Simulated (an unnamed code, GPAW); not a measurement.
**BAs (110), 5 units in an electric field**

How does BAs (110), 5 units screen a perpendicular field?

Program: GPAW 26.7.0 and the unnamed code. Level of theory: unnamed-code plane waves; layer without images along its normal, relaxation of atoms and in-plane cell; PAW set soft_1, in the first sound run; inputs show where later runs differ. Results are calculated unless marked as measured.

### Step 1. The structure

The cell holds 10 atoms: 5 B and 5 As. Its edges and angles: a = 3.380 Å, b = 4.780 Å, c = 20.760 Å, α = 90.0°, β = 90.0°, γ = 90.0°. It derives from BAs (zincblende BAs). Vacuum lies along c.

Structure file:

```cif
data_structure
_symmetry_space_group_name_H-M 'P 1'
_symmetry_Int_Tables_number 1
_cell_length_a 3.3800
_cell_length_b 4.7800
_cell_length_c 20.7599
_cell_angle_alpha 90.000
_cell_angle_beta 90.000
_cell_angle_gamma 90.000
_cell_volume 335.40
loop_
_atom_site_label
_atom_site_type_symbol
_atom_site_fract_x
_atom_site_fract_y
_atom_site_fract_z
_atom_site_occupancy
B1 B 0.50000 0.50000 0.33719 1
As2 As 0.00000 0.75000 0.33719 1
B3 B 0.00000 0.00000 0.41859 1
As4 As 0.50000 0.25000 0.41859 1
B5 B 0.50000 0.50000 0.50000 1
As6 As 0.00000 0.75000 0.50000 1
B7 B 0.00000 0.00000 0.58141 1
As8 As 0.50000 0.25000 0.58141 1
B9 B 0.50000 0.50000 0.66281 1
As10 As 0.00000 0.75000 0.66281 1
```

### Step 2. Relaxing the atoms

Forces are removed first; all later runs use this geometry.

The input, input.yaml:

```yaml
crystal:
  lattice:
    - [3.37997041, 0.0, 0.0]
    - [0.0, 4.78, 0.0]
    - [0.0, 0.0, 20.7599408281]
  atoms:
    - { symbol: B, position: [0.5, 0.5, 0.337187859] }
    - { symbol: As, position: [0.0, 0.75, 0.337187859] }
    - { symbol: B, position: [0.0, 0.0, 0.4185939295] }
    - { symbol: As, position: [0.5, 0.25, 0.4185939295] }
    - { symbol: B, position: [0.5, 0.5, 0.5] }
    - { symbol: As, position: [0.0, 0.75, 0.5] }
    - { symbol: B, position: [0.0, 0.0, 0.5814060705] }
    - { symbol: As, position: [0.5, 0.25, 0.5814060705] }
    - { symbol: B, position: [0.5, 0.5, 0.662812141] }
    - { symbol: As, position: [0.0, 0.75, 0.662812141] }
  periodic: [true, true, false]
kpoints:
  mp_grid: { grid: [8, 6, 1] }
hamiltonian:
  xc: pbe
  pseudopotentials: { kind: paw, paw: { folder: soft_1 } }
scf:
  occupations: { method: fermi_dirac, width: 0.05 }
relax:
  f_tol: 0.01
  max_steps: 90
  cell: {}
```

Run with:

```sh
$ dft run input.yaml --threads 4 --pin off --max-ram 8192MiB --backend cpu --events-out ev --progress --plain --runs-dir out
```

Numbers of over 12 decimals in the logs are rounded to 6 here.

Output:

```text
Warning: crystal.periodic: the lattice vector that does not repeat stood 0.000° off the slab's normal, 20.760 Å along it as the deck builds it. The run solves the slab on a vector along the normal, 37.320 Å long, with every atom where it was (on the deck's vector they left 14.00 Å outside them, and the widest stretch free of ions among them is 1.69 Å). A fractional position that the run reports is one of the run's ce [...]
crystal.periodic: the lattice vector that does not repeat stood 0.000° off the slab's normal, 20.760 Å along it as the deck builds it. The run solves the slab on a vector along the normal, 37.320 Å long, with every atom where it was (on the deck's vector they left 14.00 Å outside them, and the widest stretch free of ions among them is 1.69 Å). A fractional position that the run reports is one of the run's cell, which [...]
Engine: dft, x86_64-unknown-linux-gnu
Pseudopotentials: kind: paw
Pseudopotential: B, paw, valence charge 3, recommended cutoff 420 eV (normal), soft_1/B.paw
Pseudopotential: As, paw, valence charge 15, recommended cutoff 420 eV (normal), soft_1/As.paw
Functional definition: PBE
  parameter kappa = 0.804
  parameter beta = 0.066725
  exchange = pbe_x(kappa = kappa, mu = beta*pi^2/3)
  correlation = pbe_c(beta = beta)
Crystal: 10 atoms, lattice volume = 602.950 Å³
Basis set: ecut = 420 eV, 11773 PW (Γ), exchange–correlation on 48×64×500 points (8 copies of the dense FFT grid, shifted against one another)
Bands: 55, of which v1, the nominal top of the filled ones, is band 45 counted from 1 (44 counted from 0)
Symmetry: 4 space group operations
Space group: Pmm2 (ITA 25), of the structure as read, at distance tolerance 8.4e-5 Å
k-points: 20 of 48 (time reversal used)
Non-local potential: B, projectors of the file, l = 0: 2, l = 1: 2, l = 2: 1
Non-local potential: As, projectors of the file, l = 0: 2, l = 1: 2, l = 2: 3, l = 3: 1
PAW form: soft (Blöchl's): semilocal exchange-correlation on the pseudo side does not see the compensation charge
PAW one-centre angular grid: B, 110 points (default); XC on 64 Gauss nodes
PAW one-centre angular grid: As, 590 points (default); XC on 64 Gauss nodes
Initial density: superposition of atomic densities (neutral atoms: chi_scale 0, normalization atom)
Initial wavefunctions: pseudopotential atomic-orbital guess
Functional: x = pbe(κ = 0.804, μ = 0.219515), c = pbe(β = 0.066725)
SCF iter   1: F=—  HF=-25058.271940 eV  |F-HF|=—  |Δ(HF+E_count)|=         —  Δρ=3.29e-2  dr2=8.43e0  ethr=3.10e-3  ⟨swp⟩=9.2  Hψ=5543  notcnv=0  defer=17
preconditioner: auto → LDOS  [metal: Δε(μ)=0.050 eV  Ē_g=9.662 eV  σ=0.050 eV  W_gap=0.24  n_scr=74 (ndim 8)  ℏωp=9.6 eV  f_vac=0.715  D(μ)=3.39/eV (n_scr^D=10)  β→1.0]
SCF iter   2: F=—  HF=-25056.686355 eV  |F-HF|=—  |Δ(HF+E_count)|=    1.59e0  Δρ=1.71e-2  dr2=2.91e0  ethr=3.10e-3  ⟨swp⟩=5.1  Hψ=2468  notcnv=0  defer=59
SCF iter   3: F=—  HF=-25055.937301 eV  |F-HF|=—  |Δ(HF+E_count)|=   7.49e-1  Δρ=3.11e-3  dr2=1.16e-1  ethr=3.10e-3  ⟨swp⟩=4.8  Hψ=2158  notcnv=0  defer=59
SCF iter   4: F=—  HF=-25055.908531 eV  |F-HF|=—  |Δ(HF+E_count)|=   2.88e-2  Δρ=9.11e-4  dr2=1.49e-2  ethr=1.28e-4  ⟨swp⟩=4.2  Hψ=2751  notcnv=0  defer=55
SCF iter   5: F=—  HF=-25055.907504 eV  |F-HF|=—  |Δ(HF+E_count)|=   1.03e-3  Δρ=3.53e-4  dr2=2.29e-3  ethr=1.66e-5  ⟨swp⟩=2.8  Hψ=1936  notcnv=0  defer=55
SCF iter   6: F=—  HF=-25055.907624 eV  |F-HF|=—  |Δ(HF+E_count)|=   1.20e-4  Δρ=1.61e-4  dr2=3.14e-4  ethr=2.55e-6  ⟨swp⟩=3.1  Hψ=2113  notcnv=0  defer=55
SCF iter   7: F=—  HF=-25055.907586 eV  |F-HF|=—  |Δ(HF+E_count)|=   3.81e-5  Δρ=5.98e-5  dr2=3.85e-5  ethr=3.49e-7  ⟨swp⟩=2.8  Hψ=2114  notcnv=0  defer=55
SCF iter   8: F=—  HF=-25055.907585 eV  |F-HF|=—  |Δ(HF+E_count)|=   1.40e-6  Δρ=2.51e-5  dr2=7.16e-6  ethr=4.28e-8  ⟨swp⟩=3.0  Hψ=2304  notcnv=0  defer=55
SCF iter   9: F=—  HF=-25055.907587 eV  |F-HF|=—  |Δ(HF+E_count)|=   2.24e-6  Δρ=6.00e-6  dr2=5.78e-7  ethr=7.95e-9  ⟨swp⟩=2.8  Hψ=2227  notcnv=0  defer=55
SCF iter  10: F=-25055.907587 eV  HF=-25055.907587 eV  |F-HF|=5.80e-8  |Δ(HF+E_count)|=   1.73e-7  Δρ=1.70e-6  dr2=2.39e-8  ethr=1.11e-10  ⟨swp⟩=6.8  Hψ=4825  notcnv=0
SCF 1 converged in 10 iterations: F = -25055.907587 eV  dr2 = 2.39e-8
  greatest PAW one-centre occupation: 0.999 electrons in one spin orbital (limit 2), on the As atom at site 3 (counted from 0), in its partial waves of l = 2
relax step   1: F+E_penalty+E_count = -25055.90758740 eV  Δ(F+E_penalty+E_count) = +0.000e0 eV  max|allowed force component| = 1.934e0 eV/Å  Δτ_max = 0.0000 Å  P = -0.925 N/m  Ω = 602.950 Å³  fix = [c, alpha, beta]  reactions: c +0.000 N/m  (10 SCF iters, dr2 threshold 1.00e-7 eV, accepted)
Crystal: 10 atoms, lattice volume = 606.210 Å³
Basis set: ecut = 420 eV, 11797 PW (Γ), exchange–correlation on 48×64×500 points (8 copies of the dense FFT grid, shifted against one another)
Initial density: handed on by an earlier stage of this run
Initial wavefunctions: those handed on with the density
iter 1 solved again at ethr=4.18e-4 eV; its pass at ethr=3.10e-3 eV (dr2=3.76e-1 eV) is discarded
SCF iter   1: F=—  HF=-25057.154465 eV  |F-HF|=—  |Δ(HF+E_count)|=         —  Δρ=7.56e-3  dr2=3.76e-1  ethr=4.18e-4  ⟨swp⟩=4.0  Hψ=5948  notcnv=0
preconditioner: auto → Resta (q_TF=auto, 1.985 Å⁻¹)  ε∞=2.0  [insulator: Δε(μ)=0.528 eV  Ē_g=9.602 eV  σ=0.050 eV  W_gap=0.99  n_scr=74 (ndim 8)  ℏωp=9.5 eV  f_vac=0.720  D(μ)=0.02/eV (n_scr^D=0)  ε∞_Penn≈2.0  vacuum switching on, ρ_ref=6.7e-3 e/Å³]
SCF iter   2: F=—  HF=-25057.090824 eV  |F-HF|=—  |Δ(HF+E_count)|=   6.36e-2  Δρ=3.27e-3  dr2=8.37e-2  ethr=4.18e-4  ⟨swp⟩=4.4  Hψ=1947  notcnv=0  defer=1
preconditioner: auto → LDOS  [insulator: Δε(μ)=0.258 eV  Ē_g=9.549 eV  σ=0.050 eV  W_gap=0.85  n_scr=74 (ndim 8)  ℏωp=9.5 eV  f_vac=0.721  D(μ)=0.25/eV (n_scr^D=2)  ε∞_Penn≈2.0  β→1.0]
SCF iter   3: F=—  HF=-25057.090201 eV  |F-HF|=—  |Δ(HF+E_count)|=   6.23e-4  Δρ=1.27e-3  dr2=4.10e-2  ethr=9.30e-5  ⟨swp⟩=4.8  Hψ=2308  notcnv=0  defer=3
SCF iter   4: F=—  HF=-25057.084278 eV  |F-HF|=—  |Δ(HF+E_count)|=   5.92e-3  Δρ=3.42e-4  dr2=1.06e-3  ethr=4.55e-5  ⟨swp⟩=3.3  Hψ=1871  notcnv=0  defer=55
SCF iter   5: F=—  HF=-25057.084156 eV  |F-HF|=—  |Δ(HF+E_count)|=   1.23e-4  Δρ=9.71e-5  dr2=7.97e-5  ethr=1.18e-6  ⟨swp⟩=3.0  Hψ=1774  notcnv=0  defer=55
SCF iter   6: F=—  HF=-25057.084147 eV  |F-HF|=—  |Δ(HF+E_count)|=   8.79e-6  Δρ=2.44e-5  dr2=3.03e-6  ethr=8.86e-8  ⟨swp⟩=3.5  Hψ=2382  notcnv=0  defer=55
[...]
SCF 3 converged in 7 iterations: F = -25057.507791 eV  dr2 = 8.22e-7
relax step   3: F+E_penalty+E_count = -25057.50779145 eV  Δ(F+E_penalty+E_count) = -4.236e-1 eV  max|allowed force component| = 6.656e-1 eV/Å  Δτ_max = 0.1949 Å  P = -1.368 N/m  Ω = 606.982 Å³  energy of the carried Pulay correction = -4.580e-4 eV  fix = [c, alpha, beta]  reactions: c +0.000 N/m  (7 SCF iters, dr2 threshold 1.00e-6 eV, accepted)
[...]
relax step   4: F+E_penalty+E_count = -25057.55342960 eV  Δ(F+E_penalty+E_count) = -4.564e-2 eV  max|allowed force component| = 4.610e-1 eV/Å  Δτ_max = 0.0853 Å  P = +1.121 N/m  Ω = 604.492 Å³  energy of the carried Pulay correction = -1.755e-4 eV  fix = [c, alpha, beta]  reactions: c +0.000 N/m  (7 SCF iters, dr2 threshold 1.00e-6 eV, accepted)
[...]
relax step   5: F+E_penalty+E_count = -25057.56986263 eV  Δ(F+E_penalty+E_count) = -1.643e-2 eV  max|allowed force component| = 5.331e-2 eV/Å  Δτ_max = 0.0181 Å  P = +0.093 N/m  Ω = 607.813 Å³  energy of the carried Pulay correction = -5.519e-4 eV  fix = [c, alpha, beta]  reactions: c +0.000 N/m  (6 SCF iters, dr2 threshold 1.00e-6 eV, accepted)
[...]
relax step   6: F+E_penalty+E_count = -25057.57030939 eV  Δ(F+E_penalty+E_count) = -4.468e-4 eV  max|allowed force component| = 1.826e-2 eV/Å  Δτ_max = 0.0042 Å  P = +0.016 N/m  Ω = 608.744 Å³  energy of the carried Pulay correction = -6.571e-4 eV  fix = [c, alpha, beta]  reactions: c +0.000 N/m  (5 SCF iters, dr2 threshold 1.78e-7 eV, accepted)
[...]
relax step   7: F+E_penalty+E_count = -25057.57035005 eV  Δ(F+E_penalty+E_count) = -4.065e-5 eV  max|allowed force component| = 1.584e-2 eV/Å  Δτ_max = 0.0042 Å  P = +0.020 N/m  Ω = 609.249 Å³  energy of the carried Pulay correction = -7.141e-4 eV  fix = [c, alpha, beta]  reactions: c +0.000 N/m  (6 SCF iters, dr2 threshold 2.08e-8 eV, accepted)
[...]
relax step   8: F+E_penalty+E_count = -25057.57035872 eV  Δ(F+E_penalty+E_count) = -8.674e-6 eV  max|allowed force component| = 1.947e-3 eV/Å  Δτ_max = 0.0010 Å  P = +0.000 N/m  Ω = 609.398 Å³  energy of the carried Pulay correction = -7.309e-4 eV  fix = [c, alpha, beta]  reactions: c +0.000 N/m  (5 SCF iters, dr2 threshold 1.57e-8 eV, accepted)
Basis set: ecut = 420 eV, 11895 PW (Γ), exchange–correlation on 48×72×500 points (8 copies of the dense FFT grid, shifted against one another)
Initial wavefunctions: pseudopotential atomic-orbital guess (no wavefunctions were taken with the density)
iter 1 solved again at ethr=2.66e-7 eV; its pass at ethr=3.10e-3 eV (dr2=2.39e-4 eV) is discarded
SCF iter   1: F=—  HF=-25057.571117 eV  |F-HF|=—  |Δ(HF+E_count)|=         —  Δρ=1.46e-5  dr2=1.24e-7  ethr=2.66e-7  ⟨swp⟩=5.3  Hψ=9792  notcnv=0
eigensolver tolerance schedule: the retry pair's looser diagonalisation over-reported the residual by 1926.55 of it (diagonalisation noise at 0.20 of the residual, at the tolerance the schedule requests for it); recorded, not acted on — ethr = c·dr2/N_el stays at c = 1.0e-1
preconditioner: auto → Resta (q_TF=auto, 1.984 Å⁻¹)  ε∞=2.0  [insulator: Δε(μ)=0.412 eV  Ē_g=9.552 eV  σ=0.050 eV  W_gap=0.96  n_scr=74 (ndim 8)  ℏωp=9.5 eV  f_vac=0.723  D(μ)=0.05/eV (n_scr^D=0)  ε∞_Penn≈2.0  vacuum switching on, ρ_ref=6.6e-3 e/Å³]
SCF iter   2: F=—  HF=-25057.571152 eV  |F-HF|=—  |Δ(HF+E_count)|=   3.52e-5  Δρ=7.77e-6  dr2=4.52e-8  ethr=1.38e-10  ⟨swp⟩=4.0  Hψ=2790  notcnv=0
SCF iter   3: F=—  HF=-25057.571186 eV  |F-HF|=—  |Δ(HF+E_count)|=   3.36e-5  Δρ=1.70e-6  dr2=2.94e-8  ethr=5.03e-11  ⟨swp⟩=4.0  Hψ=2444  notcnv=0
SCF iter   4: F=—  HF=-25057.571189 eV  |F-HF|=—  |Δ(HF+E_count)|=   3.29e-6  Δρ=4.55e-7  dr2=5.21e-9  ethr=3.27e-11  ⟨swp⟩=2.8  Hψ=1458  notcnv=0
SCF iter   5: F=—  HF=-25057.571189 eV  |F-HF|=—  |Δ(HF+E_count)|=   5.50e-8  Δρ=1.84e-7  dr2=1.66e-10  ethr=5.79e-12  ⟨swp⟩=3.0  Hψ=1531  notcnv=0
SCF iter   6: F=-25057.571189 eV  HF=-25057.571189 eV  |F-HF|=6.99e-9  |Δ(HF+E_count)|=   6.86e-8  Δρ=5.69e-8  dr2=2.69e-11  ethr=1.00e-12  ⟨swp⟩=7.2  Hψ=5104  notcnv=0
SCF 9 converged in 6 iterations: F = -25057.571189 eV  dr2 = 2.69e-11
relax step   9: F+E_penalty+E_count = -25057.57118931 eV  Δ(F+E_penalty+E_count) = -8.306e-4 eV  max|allowed force component| = 1.952e-3 eV/Å  Δτ_max = 0.0000 Å  P = +0.008 N/m  Ω = 609.398 Å³  fix = [c, alpha, beta]  reactions: c +0.000 N/m  stress off target by 1.43e-2 N/m on what of the cell is left free  SCF on the basis re-selected at this cell (its energy is not comparable with the rows above)  (6 SCF iters)
basis re-selected at this cell: Δ(F+E_penalty+E_count) = -8.306e-4 eV, ΔP = +0.008 N/m vs the last step (what re-selecting the basis moved, of the pressure what is left beyond the Pulay correction that the steps carried, after the strain that the cell walked since its last selection, with what the two solves' SCF thresholds leave and, on support functions, any second-order correction that the steps lacked; it is no measure of the basis error at this ecutwfc). The dense FFT grid was sized anew with the basis: this SCF ran on 24×36×250 points, the steps before it on 24×32×250, so part of this shift can come from that change (see relax.cell in the input reference). [rest of the remark cut]
SCF converged after 6 iterations
Free energy (F): -25057.571189 eV
Harris-Foulkes:  -25057.571189 eV  (|F-HF|=6.99e-9)
Internal energy: -25057.570573 eV  (E = F + TS)
E sigma→0 (E₀):  -25057.570881 eV
Entropy (-TS):   -0.000616 eV (-0.062 meV/atom)
Fermi energy:    -4.943926 eV
--- Per-component energies (eV) ---
  E_band       = -2459.822790
  E_kinetic    = 719.212832
  E_local      = -300640.998914  (includes V_loc(G=0)·N_el)
  E_nonlocal   = -1918.958701
  E_hartree    = 150257.381406
  E_xc         = -510.902923
  E_vxc        = -555.024397  (∫ρ·V_xc dr)
  E_paw        = -10460.590418  (= ΣΔE_a)
  E_vpaw       = -578.815655  (= ΣTr[D̂ρ^β])
  E_aug_tail   = -0.000012  (compensation charges beyond the density's cutoff)
  E_ewald      = 137497.286157
  E_smearing   = -0.000616  (= −TS)
  E_closure    = -0.000000  (closes the sum)
  Σ components = -25057.571189   (vs F -25057.571189, Δ=0.00e0)
--- Forces (eV/Å), atoms counted from 1 ---
  atom   1  B      0.00000000     0.00026433     0.00012180
  atom   2  As    -0.00000000    -0.00027359    -0.00023369
  atom   3  B      0.00000000    -0.00054571     0.00195215
  atom   4  As     0.00000000    -0.00031300     0.00005360
  atom   5  B      0.00000000     0.00037904     0.00000000
  atom   6  As     0.00000000     0.00135784     0.00000000
  atom   7  B      0.00000000    -0.00054571    -0.00195215
  atom   8  As     0.00000000    -0.00031300    -0.00005360
  atom   9  B      0.00000000     0.00026433    -0.00012180
  atom  10  As    -0.00000000    -0.00027359     0.00023369
  max |Σ_I F_I| component: 9.37e-7 eV/Å
--- 2D stress c σ (N/m, compression-positive) ---
        0.001958       0.000000       0.000000
        0.000000       0.014311       0.000000
        0.000000       0.000000       0.000000
  P = ½ c Tr σ = 0.0081 N/m
--- Relaxed structure (8 steps of the walk, 8 accepted, 1 SCFs on fresh bases) ---
  F+E_penalty+E_count = -25057.57118931 eV   max|allowed force component| = 1.952e-3 eV/Å   (the final SCF, on the basis selected at the relaxed cell)
  cell:  # Å, volume = 609.3982 Å³
    - [3.370839, 0.0, 0.0]
    - [0.0, 4.844210, 0.0]
    - [0.0, 0.0, 37.319882]
  atoms:
    - { symbol: B, position: [0.500000, 0.546006, 0.197450] }
    - { symbol: As, position: [0, 0.753509, 0.182520] }
    - { symbol: B, position: [0, -0.016150, 0.232186] }
    - { symbol: As, position: [0.500000, 0.229955, 0.232366] }
    - { symbol: B, position: [0.500000, 0.486657, 0.278135] }
    - { symbol: As, position: [0, 0.736704, 0.278135] }
    - { symbol: B, position: [0, -0.016150, 0.324084] }
    - { symbol: As, position: [0.500000, 0.229955, 0.323904] }
    - { symbol: B, position: [0.500000, 0.546006, 0.358820] }
    - { symbol: As, position: [0, 0.753509, 0.373751] }
```

Wall time 62 s (4 threads of AMD EPYC 9R14 (Zen 4), shared host); peak memory 1.5 GiB.

The steps of the relaxation:

```tsv
step	energy less that of the first step (eV)	largest force component (eV/Å)	volume (Å³)
1	0.0000	1.9335	602.95
2	-1.1766	1.4615	606.21
3	-1.6002	0.6656	606.98
4	-1.6458	0.4610	604.49
5	-1.6623	0.0533	607.81
6	-1.6627	0.0183	608.74
7	-1.6628	0.0158	609.25
8	-1.6628	0.0019	609.40
9*	-1.6636	0.0020	609.40
```

Relaxation steps marked * repeat the geometry before them on a plane-wave basis chosen anew for their cell, so energy and pressure can jump there.

The run keeps the 4 symmetry operations that it works with, so distortions that break them were not tested.

```tsv
cell as run	before	after	change
a (Å)	3.380	3.371	-0.3 %
b (Å)	4.780	4.844	+1.3 %
```

The atoms that moved most (Å, along periodic axes as changes of fractional coordinates times the final cell, across vacuum about the mean position):

```tsv
atom	dx	dy	dz	length
B1	0.000	0.223	0.369	0.431
B9	0.000	0.223	-0.369	0.431
As10	0.000	0.017	0.188	0.189
As2	0.000	0.017	-0.188	0.189
As8	0.000	-0.097	0.018	0.099
As4	0.000	-0.097	-0.018	0.099
B7	0.000	-0.078	0.025	0.082
B3	0.000	-0.078	-0.025	0.082
```

Numbers from this step:

* free energy: -25057.5712 eV
* smearing term TS: 6.16e-4 eV
* gap by band count: 0.4116 eV
* symmetry operations: 4

The relaxation lowered the energy of the cell by 1.66 eV.

(Continued in part 2 of 2.)

[Logs are printed without paths, hosts, clocks, repeated set-up lines and the standing remarks that a program may print on its own settings, such as how far it seeks lower states.]

[Hosts, paths, dates, database ids (printed as entryN), source tags and the programs' standing remarks are cut or masked in the printed files.]
